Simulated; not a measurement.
# Zr2C(OH)2 MXene monolayer in a perpendicular field

Wanted: the out-of-plane response of the Zr2C(OH)2 MXene monolayer. A positive field points along +c.

Program: an electronic-structure code. Level of theory: plane-wave DFT, PBE-D3(BJ), built-in PAW, in the first sound run; inputs show where later runs differ. Results are calculated unless marked as measured.

### 1. Starting point

The cell holds 7 atoms: 2 H, 2 O, 2 Zr and 1 C. Cell: a = 3.289 Å, b = 3.289 Å, c = 24.913 Å, α = 90.0°, β = 90.0°, γ = 120.0°. Vacuum lies along c.

As a file:

```cif
data_structure
_symmetry_space_group_name_H-M 'P 1'
_symmetry_Int_Tables_number 1
_cell_length_a 3.2890
_cell_length_b 3.2890
_cell_length_c 24.9129
_cell_angle_alpha 90.000
_cell_angle_beta 90.000
_cell_angle_gamma 120.000
_cell_volume 233.39
loop_
_atom_site_label
_atom_site_type_symbol
_atom_site_fract_x
_atom_site_fract_y
_atom_site_fract_z
_atom_site_occupancy
H1 H 0.33333 0.66667 0.36126 1
O2 O 0.33333 0.66667 0.40059 1
Zr3 Zr 0.66667 0.33333 0.44791 1
C4 C 0.00000 0.00000 0.50000 1
Zr5 Zr 0.33333 0.66667 0.55209 1
O6 O 0.66667 0.33333 0.59941 1
H7 H 0.66667 0.33333 0.63874 1
```

### 2. Relaxation

The starting cell is a guess, so the in-plane lattice and the atoms are relaxed first, with the slab cut off from its images along the normal. The program lengthens the vector along the normal by itself, so c and the volume that it reports differ from the typed ones.

The input, input.yaml:

```yaml
crystal:
  lattice:
    - [3.289, 0.0, 0.0]
    - [-1.6445, 2.848357553, 0.0]
    - [0.0, 0.0, 24.9129467956]
  atoms:
    - { symbol: H, position: [0.3333333333, 0.6666666667, 0.3612579465] }
    - { symbol: O, position: [0.3333333333, 0.6666666667, 0.4005949229] }
    - { symbol: Zr, position: [0.6666666667, 0.3333333333, 0.4479085399] }
    - { symbol: C, position: [0.0, 0.0, 0.5] }
    - { symbol: Zr, position: [0.3333333333, 0.6666666667, 0.5520914601] }
    - { symbol: O, position: [0.6666666667, 0.3333333333, 0.5994050771] }
    - { symbol: H, position: [0.6666666667, 0.3333333333, 0.6387420535] }
  periodic: [true, true, false]
kpoints:
  mp_grid: { grid: [12, 12, 1] }
hamiltonian:
  xc: pbe
  dispersion: d3bj
scf:
  occupations: { method: fermi_dirac, width: 0.05 }
  convergence: { dr2_threshold: 1.0e-09 }
relax:
  f_tol: 0.004
  max_steps: 90
  cell: {}
output:
  write_potential: true
  write_density: true
  volumetric_format: npy
```

Started as:

```
$ dft run input.yaml --threads 4 --pin off --max-ram 6144MiB --backend cpu --events-out ev --progress --plain --runs-dir out
```

Numbers of over 12 decimals in the logs are rounded to 6 here.

What it wrote:

```text
Warning: crystal.periodic: the lattice vector that does not repeat stood 0.000° off the slab's normal, 24.913 Å along it as the deck builds it. The run solves the slab on a vector along the normal, 37.626 Å long, with every atom where it was (on the deck's vector they left 18.00 Å outside them, and the widest stretch free of ions among them is 1.30 Å). A fractional position that the run reports is one of the run's ce [...]
Warning: relax.cell: scf.convergence.dr2_threshold = 1e-9 eV is looser than the 2.44714371238e-10 eV advised for a relaxation that steers and ends on the stress (1e-10 eV for each atom of the cell: 7, times the square of relax.cell.stress_2d_tol = 0.05 N/m over 16.9 Å (the atoms' height at the walk's start and 5 Å past either face), 2.956e-2 GPa, over a crystal's default 0.05). What an SCF threshold leaves in a stress goes as its square root, and in the free energy as the threshold itself, and one threshold admits the most on a small cell: [figures from the program's tests cut] Set scf.convergence.dr2_threshold to 2.44714371238e-10 eV or tighter. [rest of the remark cut]
crystal.periodic: the lattice vector that does not repeat stood 0.000° off the slab's normal, 24.913 Å along it as the deck builds it. The run solves the slab on a vector along the normal, 37.626 Å long, with every atom where it was (on the deck's vector they left 18.00 Å outside them, and the widest stretch free of ions among them is 1.30 Å). A fractional position that the run reports is one of the run's cell, which [...]
Engine: dft, aarch64-unknown-linux-gnu
Pseudopotentials: kind: paw
Pseudopotential: H, paw, valence charge 1, recommended cutoff 420 eV (normal), H.paw
Pseudopotential: O, paw, valence charge 6, recommended cutoff 420 eV (normal), O.paw
Pseudopotential: Zr, paw, valence charge 12, recommended cutoff 420 eV (normal), Zr.paw
Pseudopotential: C, paw, valence charge 4, recommended cutoff 420 eV (normal), C.paw
Functional definition: PBE
  parameter kappa = 0.804
  parameter beta = 0.066725
  exchange = pbe_x(kappa = kappa, mu = beta*pi^2/3)
  correlation = pbe_c(beta = beta)
Crystal: 7 atoms, lattice volume = 352.489 Å³
Basis set: ecut = 420 eV, 7037 PW (Γ), exchange–correlation on 48×48×512 points (8 copies of the dense FFT grid, shifted against one another)
Bands: 28, of which v1, the nominal top of the filled ones, is band 21 counted from 1 (20 counted from 0)
Symmetry: 12 space group operations
Space group: P-3m1 (ITA 164), of the structure as read, at distance tolerance 7.1e-5 Å
k-points: 19 of 144
Non-local potential: H, projectors of the file, l = 0: 2, l = 1: 1
Non-local potential: O, projectors of the file, l = 0: 2, l = 1: 2, l = 2: 1
Non-local potential: Zr, projectors of the file, l = 0: 3, l = 1: 2, l = 2: 2, l = 3: 2
Non-local potential: C, projectors of the file, l = 0: 2, l = 1: 2, l = 2: 1
PAW form: soft (Blöchl's): semilocal exchange-correlation on the pseudo side does not see the compensation charge
PAW one-centre angular grid: H, 110 points (default); XC on 64 Gauss nodes
PAW one-centre angular grid: O, 110 points (default); XC on 64 Gauss nodes
PAW one-centre angular grid: Zr, 590 points (default); XC on 64 Gauss nodes
PAW one-centre angular grid: C, 110 points (default); XC on 64 Gauss nodes
Initial density: superposition of atomic densities (neutral atoms: chi_scale 0, normalization atom), corrected by the library's trained network
Initial wavefunctions: pseudopotential atomic-orbital guess
Functional: x = pbe(κ = 0.804, μ = 0.219515), c = pbe(β = 0.066725)
SCF iter   1: F=—  HF=-9791.160899 eV  |F-HF|=—  |Δ(HF+E_count)|=         —  Δρ=3.49e-3  dr2=4.83e-1  ethr=1.77e-3  ⟨swp⟩=11.6  Hψ=3762  notcnv=0  defer=2
preconditioner: auto → LDOS  [insulator: Δε(μ)=0.174 eV  Ē_g=8.445 eV  σ=0.050 eV  W_gap=0.53  n_scr=22 (ndim 8)  ℏωp=9.3 eV  f_vac=0.749  D(μ)=1.26/eV (n_scr^D=8)  ε∞_Penn≈2.2  β→1.0]
SCF iter   2: F=—  HF=-9791.139153 eV  |F-HF|=—  |Δ(HF+E_count)|=   2.17e-2  Δρ=4.31e-3  dr2=1.17e-1  ethr=1.15e-3  ⟨swp⟩=3.4  Hψ=1070  notcnv=0  defer=21
SCF iter   3: F=—  HF=-9791.117111 eV  |F-HF|=—  |Δ(HF+E_count)|=   2.20e-2  Δρ=1.69e-3  dr2=2.76e-2  ethr=2.79e-4  ⟨swp⟩=3.4  Hψ=1125  notcnv=0  defer=21
SCF iter   4: F=—  HF=-9791.114230 eV  |F-HF|=—  |Δ(HF+E_count)|=   2.88e-3  Δρ=4.57e-4  dr2=7.72e-3  ethr=6.56e-5  ⟨swp⟩=2.5  Hψ=874  notcnv=0  defer=21
SCF iter   5: F=—  HF=-9791.114324 eV  |F-HF|=—  |Δ(HF+E_count)|=   9.41e-5  Δρ=2.18e-4  dr2=5.50e-4  ethr=1.84e-5  ⟨swp⟩=3.0  Hψ=854  notcnv=0  defer=20
SCF iter   6: F=—  HF=-9791.114631 eV  |F-HF|=—  |Δ(HF+E_count)|=   3.07e-4  Δρ=8.53e-5  dr2=7.30e-5  ethr=1.31e-6  ⟨swp⟩=3.4  Hψ=1034  notcnv=0  defer=20
SCF iter   7: F=—  HF=-9791.114680 eV  |F-HF|=—  |Δ(HF+E_count)|=   4.93e-5  Δρ=5.20e-5  dr2=3.07e-5  ethr=1.74e-7  ⟨swp⟩=3.1  Hψ=1055  notcnv=0  defer=20
SCF iter   8: F=—  HF=-9791.114691 eV  |F-HF|=—  |Δ(HF+E_count)|=   1.13e-5  Δρ=1.76e-5  dr2=2.80e-6  ethr=7.30e-8  ⟨swp⟩=2.9  Hψ=821  notcnv=0  defer=20
SCF iter   9: F=—  HF=-9791.114691 eV  |F-HF|=—  |Δ(HF+E_count)|=   6.46e-7  Δρ=9.44e-6  dr2=8.22e-7  ethr=6.68e-9  ⟨swp⟩=3.2  Hψ=1044  notcnv=0  defer=20
SCF iter  10: F=—  HF=-9791.114691 eV  |F-HF|=—  |Δ(HF+E_count)|=   1.85e-7  Δρ=1.93e-6  dr2=1.82e-8  ethr=1.96e-9  ⟨swp⟩=3.1  Hψ=901  notcnv=0  defer=20
SCF iter  11: F=—  HF=-9791.114691 eV  |F-HF|=—  |Δ(HF+E_count)|=   6.48e-8  Δρ=7.59e-7  dr2=2.67e-9  ethr=4.33e-11  ⟨swp⟩=3.6  Hψ=1133  notcnv=0  defer=20
SCF iter  12: F=-9791.114691 eV  HF=-9791.114691 eV  |F-HF|=4.73e-11  |Δ(HF+E_count)|=   7.95e-9  Δρ=2.11e-7  dr2=2.21e-10  ethr=2.38e-12  ⟨swp⟩=12.3  Hψ=4077  notcnv=0
SCF 1 converged in 12 iterations: F = -9791.114691 eV  dr2 = 2.21e-10
  greatest PAW one-centre occupation: 0.996 electrons in one spin orbital (limit 2), on the Zr atom at site 4 (counted from 0), in its partial waves of l = 0
relax step   1: F+E_penalty+E_count = -9791.11469101 eV  Δ(F+E_penalty+E_count) = +0.000e0 eV  max|allowed force component| = 2.691e0 eV/Å  Δτ_max = 0.0000 Å  P = +2.887 N/m  Ω = 352.489 Å³  fix = [c, alpha, beta]  reactions: c +0.000 N/m  (12 SCF iters, accepted)
Crystal: 7 atoms, lattice volume = 350.693 Å³
Basis set: ecut = 420 eV, 6965 PW (Γ), exchange–correlation on 48×48×512 points (8 copies of the dense FFT grid, shifted against one another)
Initial density: handed on by an earlier stage of this run
Initial wavefunctions: those handed on with the density
iter 1 solved again at ethr=1.38e-3 eV; its pass at ethr=3.10e-3 eV (dr2=5.78e-1 eV) is discarded
[...]
SCF iter   8: F=—  HF=-9791.472722 eV  |F-HF|=—  |Δ(HF+E_count)|=   3.37e-6  Δρ=1.12e-5  dr2=1.12e-6  ethr=3.67e-8  ⟨swp⟩=2.8  Hψ=829  notcnv=0  defer=21
SCF iter   9: F=—  HF=-9791.472722 eV  |F-HF|=—  |Δ(HF+E_count)|=   6.09e-7  Δρ=6.23e-6  dr2=3.55e-7  ethr=2.68e-9  ⟨swp⟩=3.5  Hψ=1120  notcnv=0  defer=21
SCF iter  10: F=—  HF=-9791.472722 eV  |F-HF|=—  |Δ(HF+E_count)|=   9.69e-8  Δρ=1.49e-6  dr2=5.38e-8  ethr=8.46e-10  ⟨swp⟩=2.8  Hψ=849  notcnv=0  defer=21
SCF iter  11: F=—  HF=-9791.472722 eV  |F-HF|=—  |Δ(HF+E_count)|=   2.23e-8  Δρ=9.10e-7  dr2=1.41e-8  ethr=1.28e-10  ⟨swp⟩=2.7  Hψ=789  notcnv=0  defer=21
SCF iter  12: F=-9791.472722 eV  HF=-9791.472722 eV  |F-HF|=5.24e-10  |Δ(HF+E_count)|=   2.08e-9  Δρ=1.33e-7  dr2=2.35e-10  ethr=2.38e-12  ⟨swp⟩=10.2  Hψ=4364  notcnv=0
SCF 3 converged in 12 iterations: F = -9791.472722 eV  dr2 = 2.35e-10
relax step   3: F+E_penalty+E_count = -9791.47272236 eV  Δ(F+E_penalty+E_count) = -1.047e-1 eV  max|allowed force component| = 1.606e-1 eV/Å  Δτ_max = 0.0887 Å  P = +0.447 N/m  Ω = 347.714 Å³  energy of the carried Pulay correction = +3.129e-3 eV  fix = [c, alpha, beta]  reactions: c +0.000 N/m  (12 SCF iters, accepted)
[...]
relax step   4: F+E_penalty+E_count = -9791.48054905 eV  Δ(F+E_penalty+E_count) = -7.827e-3 eV  max|allowed force component| = 1.351e-1 eV/Å  Δτ_max = 0.0513 Å  P = -0.026 N/m  Ω = 352.582 Å³  energy of the carried Pulay correction = -6.053e-5 eV  fix = [c, alpha, beta]  reactions: c -0.000 N/m  (11 SCF iters, accepted)
[...]
relax step   5: F+E_penalty+E_count = -9791.48145017 eV  Δ(F+E_penalty+E_count) = -9.011e-4 eV  max|allowed force component| = 5.464e-2 eV/Å  Δτ_max = 0.0042 Å  P = +0.063 N/m  Ω = 352.620 Å³  energy of the carried Pulay correction = -8.566e-5 eV  fix = [c, alpha, beta]  reactions: c +0.000 N/m  (9 SCF iters, accepted)
[...]
relax step   6: F+E_penalty+E_count = -9791.48127302 eV  Δ(F+E_penalty+E_count) = +1.772e-4 eV  max|allowed force component| = 1.927e-3 eV/Å  Δτ_max = 0.0014 Å  P = -0.054 N/m  Ω = 353.020 Å³  energy of the carried Pulay correction = -3.453e-4 eV  fix = [c, alpha, beta]  reactions: c -0.000 N/m  (8 SCF iters, accepted)
[...]
relax step   7: F+E_penalty+E_count = -9791.48137267 eV  Δ(F+E_penalty+E_count) = -9.965e-5 eV  max|allowed force component| = 9.453e-4 eV/Å  Δτ_max = 0.0003 Å  P = -0.006 N/m  Ω = 352.876 Å³  energy of the carried Pulay correction = -2.518e-4 eV  fix = [c, alpha, beta]  reactions: c -0.000 N/m  (6 SCF iters, accepted)
Initial wavefunctions: pseudopotential atomic-orbital guess (no wavefunctions were taken with the density)
iter 1 solved again at ethr=1.46e-7 eV; its pass at ethr=3.10e-3 eV (dr2=6.11e-5 eV) is discarded
SCF iter   1: F=—  HF=-9791.481207 eV  |F-HF|=—  |Δ(HF+E_count)|=         —  Δρ=1.33e-5  dr2=1.05e-6  ethr=1.46e-7  ⟨swp⟩=6.2  Hψ=5972  notcnv=0
preconditioner: auto → LDOS  [metal: Δε(μ)=0.014 eV  Ē_g=8.268 eV  σ=0.050 eV  W_gap=0.07  n_scr=22 (ndim 8)  ℏωp=9.3 eV  f_vac=0.760  D(μ)=3.12/eV (n_scr^D=14)  β→1.0]
SCF iter   2: F=—  HF=-9791.481616 eV  |F-HF|=—  |Δ(HF+E_count)|=   4.09e-4  Δρ=2.30e-6  dr2=4.04e-7  ethr=2.50e-9  ⟨swp⟩=3.8  Hψ=1131  notcnv=0
SCF iter   3: F=—  HF=-9791.481613 eV  |F-HF|=—  |Δ(HF+E_count)|=   2.90e-6  Δρ=1.51e-6  dr2=9.16e-8  ethr=9.62e-10  ⟨swp⟩=2.0  Hψ=624  notcnv=0
SCF iter   4: F=—  HF=-9791.481615 eV  |F-HF|=—  |Δ(HF+E_count)|=   2.20e-6  Δρ=1.13e-6  dr2=6.36e-8  ethr=2.18e-10  ⟨swp⟩=2.2  Hψ=710  notcnv=0
SCF iter   5: F=—  HF=-9791.481616 eV  |F-HF|=—  |Δ(HF+E_count)|=   5.79e-7  Δρ=7.19e-7  dr2=2.59e-8  ethr=1.51e-10  ⟨swp⟩=2.1  Hψ=599  notcnv=0
SCF iter   6: F=—  HF=-9791.481616 eV  |F-HF|=—  |Δ(HF+E_count)|=   1.20e-7  Δρ=2.27e-7  dr2=1.54e-9  ethr=6.17e-11  ⟨swp⟩=2.7  Hψ=777  notcnv=0
SCF iter   7: F=-9791.481616 eV  HF=-9791.481616 eV  |F-HF|=3.64e-10  |Δ(HF+E_count)|=   2.19e-9  Δρ=8.78e-8  dr2=5.79e-11  ethr=2.38e-12  ⟨swp⟩=16.7  Hψ=4478  notcnv=0
SCF 8 converged in 7 iterations: F = -9791.481616 eV  dr2 = 5.79e-11
relax step   8: F+E_penalty+E_count = -9791.48161572 eV  Δ(F+E_penalty+E_count) = -2.431e-4 eV  max|allowed force component| = 9.876e-4 eV/Å  Δτ_max = 0.0000 Å  P = +0.017 N/m  Ω = 352.876 Å³  fix = [c, alpha, beta]  reactions: c +0.000 N/m  stress off target by 1.65e-2 N/m on what of the cell is left free  SCF on the basis re-selected at this cell (its energy is not comparable with the rows above)  (7 SCF iters)
basis re-selected at this cell: Δ(F+E_penalty+E_count) = -2.431e-4 eV, ΔP = +0.022 N/m vs the last step (what re-selecting the basis moved, of the pressure what is left beyond the Pulay correction that the steps carried, after the strain that the cell walked since its last selection, with what the two solves' SCF thresholds leave and, on support functions, any second-order correction that the steps lacked; it is no m [...]
SCF converged after 7 iterations
Free energy (F): -9791.481616 eV
Harris-Foulkes:  -9791.481616 eV  (|F-HF|=3.64e-10)
Internal energy: -9791.458607 eV  (E = F + TS)
E sigma→0 (E₀):  -9791.470111 eV
Entropy (-TS):   -0.023009 eV (-3.287 meV/atom)
Fermi energy:    -2.060092 eV
--- Per-component energies (eV) ---
  E_band       = -830.196818
  E_kinetic    = 1139.691929
  E_local      = -124857.363319  (includes V_loc(G=0)·N_el)
  E_nonlocal   = 283.282667
  E_hartree    = 61750.088929
  E_xc         = -539.811719
  E_vxc        = -656.750161  (∫ρ·V_xc dr)
  E_paw        = -6323.987597  (= ΣΔE_a)
  E_vpaw       = -239.239011  (= ΣTr[D̂ρ^β])
  E_aug_tail   = 0.002493  (compensation charges beyond the density's cutoff)
  E_ewald      = 58757.838286
  E_disp       = -1.200275  (pairwise vdW)
  E_smearing   = -0.023009  (= −TS)
  E_closure    = 0.000000  (closes the sum)
  Σ components = -9791.481616   (vs F -9791.481616, Δ=0.00e0)
--- Forces (eV/Å), atoms counted from 1 ---
  atom   1  H      0.00000000     0.00000000     0.00059270
  atom   2  O      0.00000000     0.00000000    -0.00050327
  atom   3  Zr    -0.00000000     0.00000000     0.00098763
  atom   4  C      0.00000000    -0.00000000     0.00000000
  atom   5  Zr     0.00000000    -0.00000000    -0.00098763
  atom   6  O      0.00000000    -0.00000000     0.00050327
  atom   7  H      0.00000000    -0.00000000    -0.00059270
  max |Σ_I F_I| component: 1.76e-17 eV/Å
--- 2D stress c σ (N/m, compression-positive) ---
        0.016530       0.000000      -0.000000
       -0.000000       0.016530       0.000000
       -0.000000       0.000000       0.000000
  P = ½ c Tr σ = 0.0165 N/m
--- Band table (eV; the first three rows and the last of 19) ---
  k-point 0: bands = [... 17 lower, -6.6332, -4.7708, -4.7708, -2.2624, -2.1270, -1.8250, -1.7691, -1.7691, ... 3 higher]
  k-point 1: bands = [... 17 lower, -6.4547, -5.0489, -4.8235, -2.1557, -2.0564, -2.0424, -1.6481, -1.6100, ... 3 higher]
  k-point 2: bands = [... 17 lower, -6.1481, -5.5976, -4.9187, -2.6682, -1.8203, -1.7836, -1.2250, -1.1698, ... 3 higher]
  k-point 18: bands = [... 17 lower, -6.0014, -6.0014, -5.3555, -1.2581, -0.8573, -0.8573, 0.8778, 0.8778, ... 3 higher]
  the weakly bound empty levels are not read free of the cell's end (no_gap_told)
--- Relaxed structure (7 steps of the walk, 7 accepted, 1 SCFs on fresh bases) ---
  F+E_penalty+E_count = -9791.48161572 eV   max|allowed force component| = 9.876e-4 eV/Å   (the final SCF, on the basis selected at the relaxed cell)
  cell:  # Å, volume = 352.8757 Å³
    - [3.290805, 0.0, 0]
    - [-1.645402, 2.849921, 0]
    - [0, 0, 37.625894]
  atoms:
    - { symbol: H, position: [0.333333, 0.666667, 0.236025] }
    - { symbol: O, position: [0.333333, 0.666667, 0.261882] }
    - { symbol: Zr, position: [0.666667, 0.333333, 0.298072] }
    - { symbol: C, position: [0, 0, 0.331061] }
    - { symbol: Zr, position: [0.333333, 0.666667, 0.364051] }
    - { symbol: O, position: [0.666667, 0.333333, 0.400241] }
    - { symbol: H, position: [0.666667, 0.333333, 0.426097] }
```

Run time: 37 s. Hardware: 4 threads of Arm Neoverse V1, shared host; peak memory 0.79 GiB.

The steps of the relaxation:

```csv
step,energy less that of the first step (eV),largest force component (eV/Å),volume (Å³)
1,0.0000,2.6907,352.49
2,-0.2533,1.8026,350.69
3,-0.3580,0.1606,347.71
4,-0.3659,0.1351,352.58
5,-0.3668,0.0546,352.62
6,-0.3666,0.0019,353.02
7,-0.3667,0.0009,352.88
8*,-0.3669,0.0010,352.88
```

Relaxation steps marked * repeat the geometry before them on a plane-wave basis chosen anew for their cell, so energy and pressure can jump there.

Forces are held to the 12 operations that the run works with; a distortion that breaks them can't arise in this run.

```csv
cell as run,before,after,change
a (Å),3.289,3.291,+0.1 %
b (Å),3.289,3.291,+0.1 %
```

The atoms that moved most (Å, along periodic axes as changes of fractional coordinates times the final cell, across vacuum about the mean position):

```csv
atom,dx,dy,dz,length
O6,0.000,0.000,0.126,0.126
O2,0.000,0.000,-0.126,0.126
H7,0.000,0.000,0.119,0.119
H1,0.000,0.000,-0.119,0.119
Zr5,0.000,0.000,-0.056,0.056
Zr3,0.000,0.000,0.056,0.056
```

This step gave:

```yaml
energy_at_zero_smearing: -9791.4701 eV
```

The lattice constant a goes from 3.289 to 3.291 Å.

[end of part 1 of 3]

[Logs are printed without paths, hosts, clocks, repeated set-up lines and the standing remarks that a program may print on its own settings, such as how far it seeks lower states.]

[Hosts, paths, dates, database ids (printed as entryN), source tags and the programs' standing remarks are cut or masked in the printed files.]

[Maps of the electrostatic potential energy from the program leave out the sawtooth potential of an applied field or a dipole correction, so their vacuum need not be flat; planar profiles and work functions include it.]
